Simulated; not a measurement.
## 2H-CrSTe monolayer in a perpendicular field

Aim: how the 2H-CrSTe monolayer screens a field along its normal, and what the field does to its bands. A positive field points along +c.

Calculated with an electronic-structure code; plane-wave DFT, PBE-D3(BJ), built-in PAW (set soft_1); PAW set soft_1.

Report form: the programs' logs are mostly left out.

**1. The structure**

The cell holds 3 atoms: 1 Te, 1 Cr and 1 S. Cell: a = 3.365 Å, b = 3.365 Å, c = 37.174 Å, α = 90.0°, β = 90.0°, γ = 120.0°. Vacuum lies along c.

**2. Relaxation**

The starting cell is a guess, so the in-plane lattice and the atoms are relaxed first, with the slab cut off from its images along the normal.

input.yaml

```yaml
crystal:
  lattice:
    - [3.365, 0.0, 0.0]
    - [-1.6825, 2.9141754837, 0.0]
    - [0.0, 0.0, 37.1736110956]
  atoms:
    - { symbol: Te, position: [0.3333333333, 0.6666666667, 0.4586586962] }
    - { symbol: Cr, position: [0.0, 0.0, 0.507180115] }
    - { symbol: S, position: [0.3333333333, 0.6666666667, 0.5413413038] }
  periodic: [true, true, false]
kpoints:
  mp_grid: { grid: [12, 12, 1] }
hamiltonian:
  xc: pbe
  dispersion: d3bj
  pseudopotentials: { kind: paw, paw: { folder: soft_1 } }
scf:
  occupations: { method: fermi_dirac, width: 0.05 }
  convergence: { dr2_threshold: 1.0e-09 }
relax:
  f_tol: 0.004
  max_steps: 90
  cell: {}
output:
  write_potential: true
  write_density: true
  volumetric_format: npy
```

Command:

```bash
dft run input.yaml --threads 2 --pin off --max-ram 3072MiB --backend cpu --events-out ev --progress --plain --runs-dir out
```

The job ended after 66 s (2 threads of Arm Neoverse V1, shared host; peak memory 0.59 GiB).

This run has no spin polarisation, although Cr can carry a moment.

Step by step:

```
step  energy less that of the first step (eV)  largest force component (eV/Å)  volume (Å³)
   1                                   0.0000                          0.3772       364.53
   2                                  -0.1030                          0.1152       342.06
   3                                  -0.1038                          0.3304       335.68
   4                                  -0.1076                          0.0336       337.28
   5                                  -0.1076                          0.0517       337.11
   6                                  -0.1077                          0.0003       337.11
  7*                                  -0.1065                          0.0006       337.11
```

Relaxation steps marked * repeat the geometry before them on a plane-wave basis chosen anew for their cell, so energy and pressure can jump there. Relaxation step 5 was tried and not accepted.

Forces are held to the 6 operations that the run works with; a distortion that breaks them can't arise in this run.

```
cell as run  before  after  change
      a (Å)   3.365  3.236  -3.8 %
      b (Å)   3.365  3.236  -3.8 %
```

The atoms that moved most (Å, along periodic axes as changes of fractional coordinates times the final cell, across vacuum about the mean position):

```
atom     dx     dy      dz  length
  S3  0.000  0.000   0.067   0.067
 Te1  0.000  0.000  -0.042   0.042
 Cr2  0.000  0.000  -0.025   0.025
```

Final coordinates:

```xyz
3
Lattice="3.2360 0.0000 0.0000 -1.6180 2.8024 0.0000 0.0000 0.0000 37.1736" Properties=species:S:1:pos:R:3
Te    0.0000    1.8683   17.0080
Cr    0.0000    0.0000   18.8288
S     0.0000    1.8683   20.1906
```

Numbers from this step:

* energy at zero smearing: -11261.7013 eV

The lattice constant a goes from 3.365 to 3.236 Å.

**3. Atoms held, field 0**

A sawtooth potential applies the field, turning back in the middle of the vacuum. With the dipole correction the typed value is the field outside the slab. The induced dipole is small, so the SCF threshold is tight.

The cell differs from the one that the last finished run ended in (c 37.174 → 21.183 Å).

input.yaml

```yaml
crystal:
  lattice:
    - [3.2359568504, 0.0, 0.0]
    - [-1.6179784252, 2.802420838, 0.0]
    - [0.0, 0.0, 21.1826400077]
  atoms:
    - { symbol: Te, position: [0.3333333333, 0.6666666667, 0.4248762192] }
    - { symbol: Cr, position: [0.0, 0.0, 0.510833666] }
    - { symbol: S, position: [0.3333333333, 0.6666666667, 0.5751237808] }
kpoints:
  mp_grid: { grid: [18, 18, 1] }
  band_path:
    path: [[0, 0, 0], [0.5, 0, 0], [0.33333333, 0.33333333, 0], [0, 0, 0]]
    npoints: 16
hamiltonian:
  xc: pbe
  dispersion: d3bj
  pseudopotentials: { kind: paw, paw: { folder: soft_1 } }
scf:
  occupations: { method: fermi_dirac, width: 0.02585 }
  convergence: { dr2_threshold: 1.0e-10 }
efield:
  axis: 3
  dipole_correction: true
  ramp_position: 0.97
  ramp_width: 0.06
  amplitude: 0
output:
  dos: { projected: true, e_range: [-6, 5] }
  write_potential: true
  write_density: true
  volumetric_format: npy
  elf: true
```

It took 16 s on 2 threads; peak memory 0.52 GiB.

This step gave:

* dipole along the normal: -0.08177 e·Å
* gap along the path: 0.3546 eV
* smallest direct gap along the path: 0.8041 eV
* step between the vacuum levels: 1.632 eV
* ionisation energy, upper face: 5.777 eV
* electron affinity, upper face: 5.422 eV
* ionisation energy, lower face: 4.145 eV
* gap, the smaller of path and mesh: 0.3546 eV

Running mean over a fixed 2.5 Å (it still follows the layers) of the planar mean; the ramp of the sawtooth is left out. The electron's electrostatic potential energy less the Fermi level by z:

z (Å), electron's electrostatic potential energy less the Fermi level (eV) and a bar from the least value:
```
     2.94       3.96 ###########################
     3.38       3.96 ###########################
     3.82       3.96 ###########################
     4.12       3.96 ###########################
     4.56       3.96 ###########################
     5.00       3.96 ###########################
     5.44       3.94 ##########################
     5.88       3.90 ##########################
     6.18       3.82 ##########################
     6.62       3.48 ##########################
     7.06       2.30 #######################
     7.50      -0.06 ##################
     7.94      -2.40 #############
     8.38      -4.81 ########
     8.68      -6.01 #####
     9.12      -7.41 ##
     9.56      -8.46 
    10.00      -8.35 
    10.44      -8.03 #
    10.74      -7.81 #
    11.18      -7.88 #
    11.62      -7.58 ##
    12.06      -5.60 ######
    12.50      -3.19 ###########
    12.80      -1.67 ###############
    13.24       0.72 ####################
    13.68       3.14 #########################
    14.12       4.86 ############################
    14.56       5.41 ##############################
    15.00       5.54 ##############################
    15.30       5.57 ##############################
    15.74       5.59 ##############################
    16.18       5.59 ##############################
    16.62       5.59 ##############################
    17.06       5.59 ##############################
    17.36       5.59 ##############################
    17.80       5.59 ##############################
    18.24       5.59 ##############################
```

The density of states has structure finer than the step of the table below, so its rows give means over 0.2 eV, whole bins alone (the curve runs from -6 to 2.16 eV). Peaks (eV: height): -3.99: 6.83, -2.14: 11.2, -1.92: 8.59, -1.86: 7.72, -0.76: 9.69, 0.48: 8.81, 0.64: 8.54.

The density of states by energy, zero at the Fermi level of the run, which the smearing sets inside the gap; means over each step:

```
energy (eV)  density of states (states/eV a cell)
       -5.8                                  1.47
       -5.6                                  1.14
       -5.4                                  1.40
       -5.2                                  2.87
       -5.0                                  3.41
       -4.8                                  1.17
       -4.6                                  1.50
       -4.4                                  1.35
       -4.2                                  2.35
       -4.0                                  4.24
       -3.8                                  1.46
       -3.6                                  2.17
       -3.4                                  1.88
       -3.2                                  2.31
       -3.0                                  3.09
       -2.8                                  2.92
       -2.6                                  3.50
       -2.4                                  1.48
       -2.2                                  3.51
       -2.0                                  3.97
       -1.8                                  3.08
       -1.6                                  1.36
       -1.4                                  2.22
       -1.2                                  2.28
       -1.0                                 0.853
       -0.8                                  4.68
       -0.6                                  2.67
       -0.4                                 0.887
       -0.2                                 0.603
        0.0                                     0
        0.2                                 0.723
        0.4                                  4.73
        0.6                                  5.20
        0.8                                  3.26
        1.0                                  1.75
        1.2                                 0.849
        1.4                                  3.05
        1.6                                  4.72
        1.8                                  2.64
        2.0                                  2.29
```

Projected DOS per atom over height of the atomic layer and energy from the Fermi level. Layers: Te Cr S from below.

Ten even steps from '0' (0.01 states/eV) to '9' (3.86 states/eV), each cell a mean:
```
021
153
010
140
190
010
010
071
020
130
221
322
121
132
122
112
213
101
001
213
101
200
```
Columns: height of the atomic layer (Å) from 9 to 12.2 (not evenly spaced); rows upwards: energy from the Fermi level (eV) from -5.96 to 2.14.

The electronic bands at the labelled points (eV, zero at the Fermi level of the run, which the smearing sets inside the gap):

```
  point  band 15  band 16  band 17  band 18  band 19  band 20  band 21  band 22
      Γ    -2.54    -1.08    -1.08    -0.19     2.12     2.12     3.25     3.52
halfway    -2.57    -2.17    -1.27    -0.71     0.62     1.44     1.61     2.75
      M    -2.89    -2.14    -0.98    -0.97     0.52     0.61     2.09     2.65
halfway    -3.35    -2.98    -1.97    -0.65     0.36     0.87     1.57     2.39
      K    -3.86    -3.69    -1.94    -0.63     0.17     1.02     1.36     2.74
halfway    -2.97    -2.03    -1.86    -0.65     0.48     0.92     1.47     2.34
      Γ    -2.54    -1.08    -1.08    -0.19     2.12     2.12     3.25     3.52
```

Electrostatic potential energy in the ca plane at fractional y = 0.667, with atoms of Te and S within 0.2 Å of it. With pseudopotentials it is smooth inside the atoms' cores, unlike the true potential.

Values in eV, 5 rows by 16 columns, each cell a mean:
```
  5   5   5   5   4   4   1  -1  -4  -7   2   5   5   5   5   5
  5   5   5   5   4   4  -3 -12  -3  -4  -3   3   5   5   5   5
  5   5   5   5   4   3 -18 -19  -8  -7 -32  -4   5   5   5   5
  5   5   5   5   4   3 -18  -9 -10 -10 -34  -8   5   5   5   5
  5   5   5   5   4   4  -9 -22  -4  -4 -14   1   5   5   5   5
```
Columns run along c (16.0 Å, from fractional 0.09 to 0.85 of the cell; values clipped at the 3rd and 97th percentile), rows up along a (3.2 Å). Atoms in or near the plane, at fractional coordinates: Te at (0.42, 0.33), S at (0.58, 0.33).

ELF in the ca plane at fractional y = 0.667, with atoms of Te and S within 0.2 Å of it. It is the smooth field of the valence electrons, not physical close to the nuclei.

Ten even steps from '0' (0.00) to '9' (0.93), each cell a mean:
```
00000000000123344421111332100000000000000000
00000000000112334321111222100000000000000000
00000000012466555542124777642100000000000000
00000000136886423453248878987410000000000000
00000000257985100343257316998631000000000000
00000000258985100243257305998631000000000000
00000000146886322453258768997520000000000000
00000000013566555652125788753100000000000000
```
Columns run along c (16.0 Å, from fractional 0.17 to 0.92 of the cell), rows up along a (3.2 Å). Atoms in or near the plane, at fractional coordinates: Te at (0.42, 0.33), S at (0.58, 0.33).

Valence density in the ca plane at fractional y = 0.667, with atoms of Te and S within 0.2 Å of it. It is the smooth field of the valence electrons, not physical close to the nuclei.

Ten steps, logarithmic in the rise over the least value, from '0' (0 e/Å³) to '9' (13 e/Å³), each cell a mean:
```
00000000000000000112222223222110000000000000
00000000000000000112222223221110000000000000
00000000000000001123332222233221000000000000
00000000000000001346653222344432100000000000
00000000000000012379974222343443100000000000
00000000000000012479984222443443100000000000
00000000000000001357753222344442100000000000
00000000000000001233332222233321000000000000
```
Columns run along c (16.0 Å, from fractional 0.09 to 0.85 of the cell), rows up along a (3.2 Å). Atoms in or near the plane, at fractional coordinates: Te at (0.42, 0.33), S at (0.58, 0.33).

The gap is 0.35 eV, with the valence edge 5.78 eV and the conduction edge 5.42 eV under the upper vacuum level. Spin-orbit coupling, left out in this run, matters for the bands of elements this heavy.

**4. Atoms held, field 0.1 V/Å**

input.yaml, as its differences from that of step 3:

```diff
@@ -24,7 +24,6 @@
   dipole_correction: true
-  ramp_position: 0.97
-  ramp_width: 0.06
-  amplitude: 0
+  ramp_position: 0.9292
+  ramp_width: 0.1416
+  amplitude: 0.1
 output:
-  dos: { projected: true, e_range: [-6, 5] }
   write_potential: true
@@ -32,2 +31 @@
   volumetric_format: npy
-  elf: true
```

Wall time 17 s (2 threads); peak memory 0.48 GiB.

The dipole is -0.0536 e·Å, 0.0282 e·Å from its value without field, and the gap 0.344 eV.

**5. Single point, field -0.1 V/Å**

input.yaml, as its differences from that of step 4:

```diff
@@ -26,3 +26,3 @@
   ramp_width: 0.1416
-  amplitude: 0.1
+  amplitude: -0.1
 output:
```

The job ended after 17 s (2 threads; peak memory 0.49 GiB; 33 s of CPU time).

The dipole is -0.110 e·Å, -0.0281 e·Å from its value without field, and the gap 0.365 eV.

**6. Response, atoms held**

This step: plane-wave DFT, PBE-D3(BJ), built-in PAW (set soft_1); response to a field along the normal, atoms held; PAW set soft_1.

The dipoles give the slope, and the difference of two potentials shows where the field is screened.

Numbers from this step:

* equivalent conductor thickness p/(ε₀AE): 5.618 Å
* distance between the outer atoms: 3.183 Å

Dipole of the cell against applied field:

```
applied field (V/Å)  dipole of the cell (e·Å)
            -0.1000                    -0.110
             0.0000                   -0.0818
             0.1000                   -0.0536
```

Local field over the applied field, running mean. From the potentials at -0.1 and 0.1 V/Å; running mean over 2.5 Å. Table of local field over applied field by z:

z (Å), local field over applied field and a bar:
```
      4.5      0.996 ##############################
      5.0      0.990 ##############################
      5.5      0.972 #############################
      6.0      0.929 ############################
      6.5      0.839 #########################
      7.0      0.692 #####################
      7.5      0.521 ###############
      8.0      0.348 ##########
      8.5      0.190 #####
      9.0      0.082 ##
      9.5      0.044 #
     10.0      0.030 
     10.5      0.025 
     11.0      0.039 
     11.5      0.069 #
     12.0      0.130 ###
     12.5      0.255 #######
     13.0      0.424 ############
     13.5      0.600 ##################
     14.0      0.766 #######################
     14.5      0.890 ###########################
     15.0      0.957 #############################
     15.5      0.984 ##############################
     16.0      0.994 ##############################
     16.5      0.998 ##############################
     17.0      0.999 ##############################
```

Electrons, planar mean, per unit field. The induced electron density by z:

z (Å), induced electron density (e/Å³ per V/Å) and a bar from the least value:
```
     4.12    0.00001 ###############
     4.41    0.00001 ###############
     4.85    0.00003 ###############
     5.15    0.00006 ###############
     5.59    0.00016 ################
     5.88    0.00028 ################
     6.18    0.00049 #################
     6.62    0.00108 ####################
     6.91    0.00173 ######################
     7.21    0.00258 ##########################
     7.65    0.00354 ##############################
     7.94    0.00310 ############################
     8.38    0.00079 ##################
     8.68    0.00056 ##################
     8.97    0.00085 ###################
     9.41    0.00043 #################
     9.71    0.00010 ################
    10.00   -0.00080 ############
    10.44   -0.00061 #############
    10.74    0.00069 ##################
    11.18    0.00022 ################
    11.47    0.00005 ###############
    11.77   -0.00071 ############
    12.21   -0.00081 ############
    12.50   -0.00113 ##########
    12.80   -0.00270 ####
    13.24   -0.00360 
    13.53   -0.00282 ###
    13.97   -0.00146 #########
    14.27   -0.00086 ############
    14.56   -0.00049 #############
    15.00   -0.00020 ##############
    15.30   -0.00011 ###############
    15.59   -0.00006 ###############
    16.03   -0.00002 ###############
    16.33   -0.00001 ###############
    16.77    0.00000 ###############
    17.06    0.00000 ###############
```

The smaller of the gaps on the path and on the k-mesh, counted as 0 under 0.03 eV. Table of gap by applied field:

```
applied field (V/Å)  gap (eV)
            -0.1000     0.365
             0.0000     0.355
             0.1000     0.344
```

By hand: between -0.1 and 0.1 V/Å the dipole changes by 0.05631 e·Å, a slope of 0.2816 e·Å²/V. A perfect conductor of thickness t has p = ε₀AEt, so t = 180.95 × 0.2816 / 9.069 = 5.62 Å (e/ε₀ = 180.95 V·Å, A in Å²).

The induced dipole is that of a conductor 5.62 Å thick.

**7. What came out**

- gap without field: 0.355 eV
- ionisation energy, upper face: 5.78 eV
- electron affinity, upper face: 5.42 eV
- step between the vacuum levels: 1.63 eV
- equivalent conductor thickness, atoms held: 5.62 Å

The induced dipole equals that of a perfect conductor 5.62 Å thick, while the outer atoms lie 3.18 Å apart; an out-of-plane ε follows only once a thickness t is chosen, by 1 − 1/ε = 5.62 Å / t. The two faces differ: the vacuum level above lies 1.63 eV higher than the one below. The gap goes from 0.35 eV to 0.37 eV at -0.1 V/Å. Semilocal functionals give gaps that are too small, and excitons are not included. The main runs have no spin polarisation; a magnetic state could lie lower and would change these results. Spin-orbit coupling is left out, which matters for the bands of elements this heavy.

[Logs are printed without paths, hosts, clocks, repeated set-up lines and the standing remarks that a program may print on its own settings, such as how far it seeks lower states.]

[Hosts, paths, dates, database ids (printed as entryN), source tags and the programs' standing remarks are cut or masked in the printed files.]

[Maps of the electrostatic potential energy from the program leave out the sawtooth potential of an applied field or a dipole correction, so their vacuum need not be flat; planar profiles and work functions include it.]

[The density of states shown here was stored with 400 of the rows of the run's finer table, so its peaks can read low, often by over a quarter, or be missed, and its means over a window can be off by a tenth or more.]
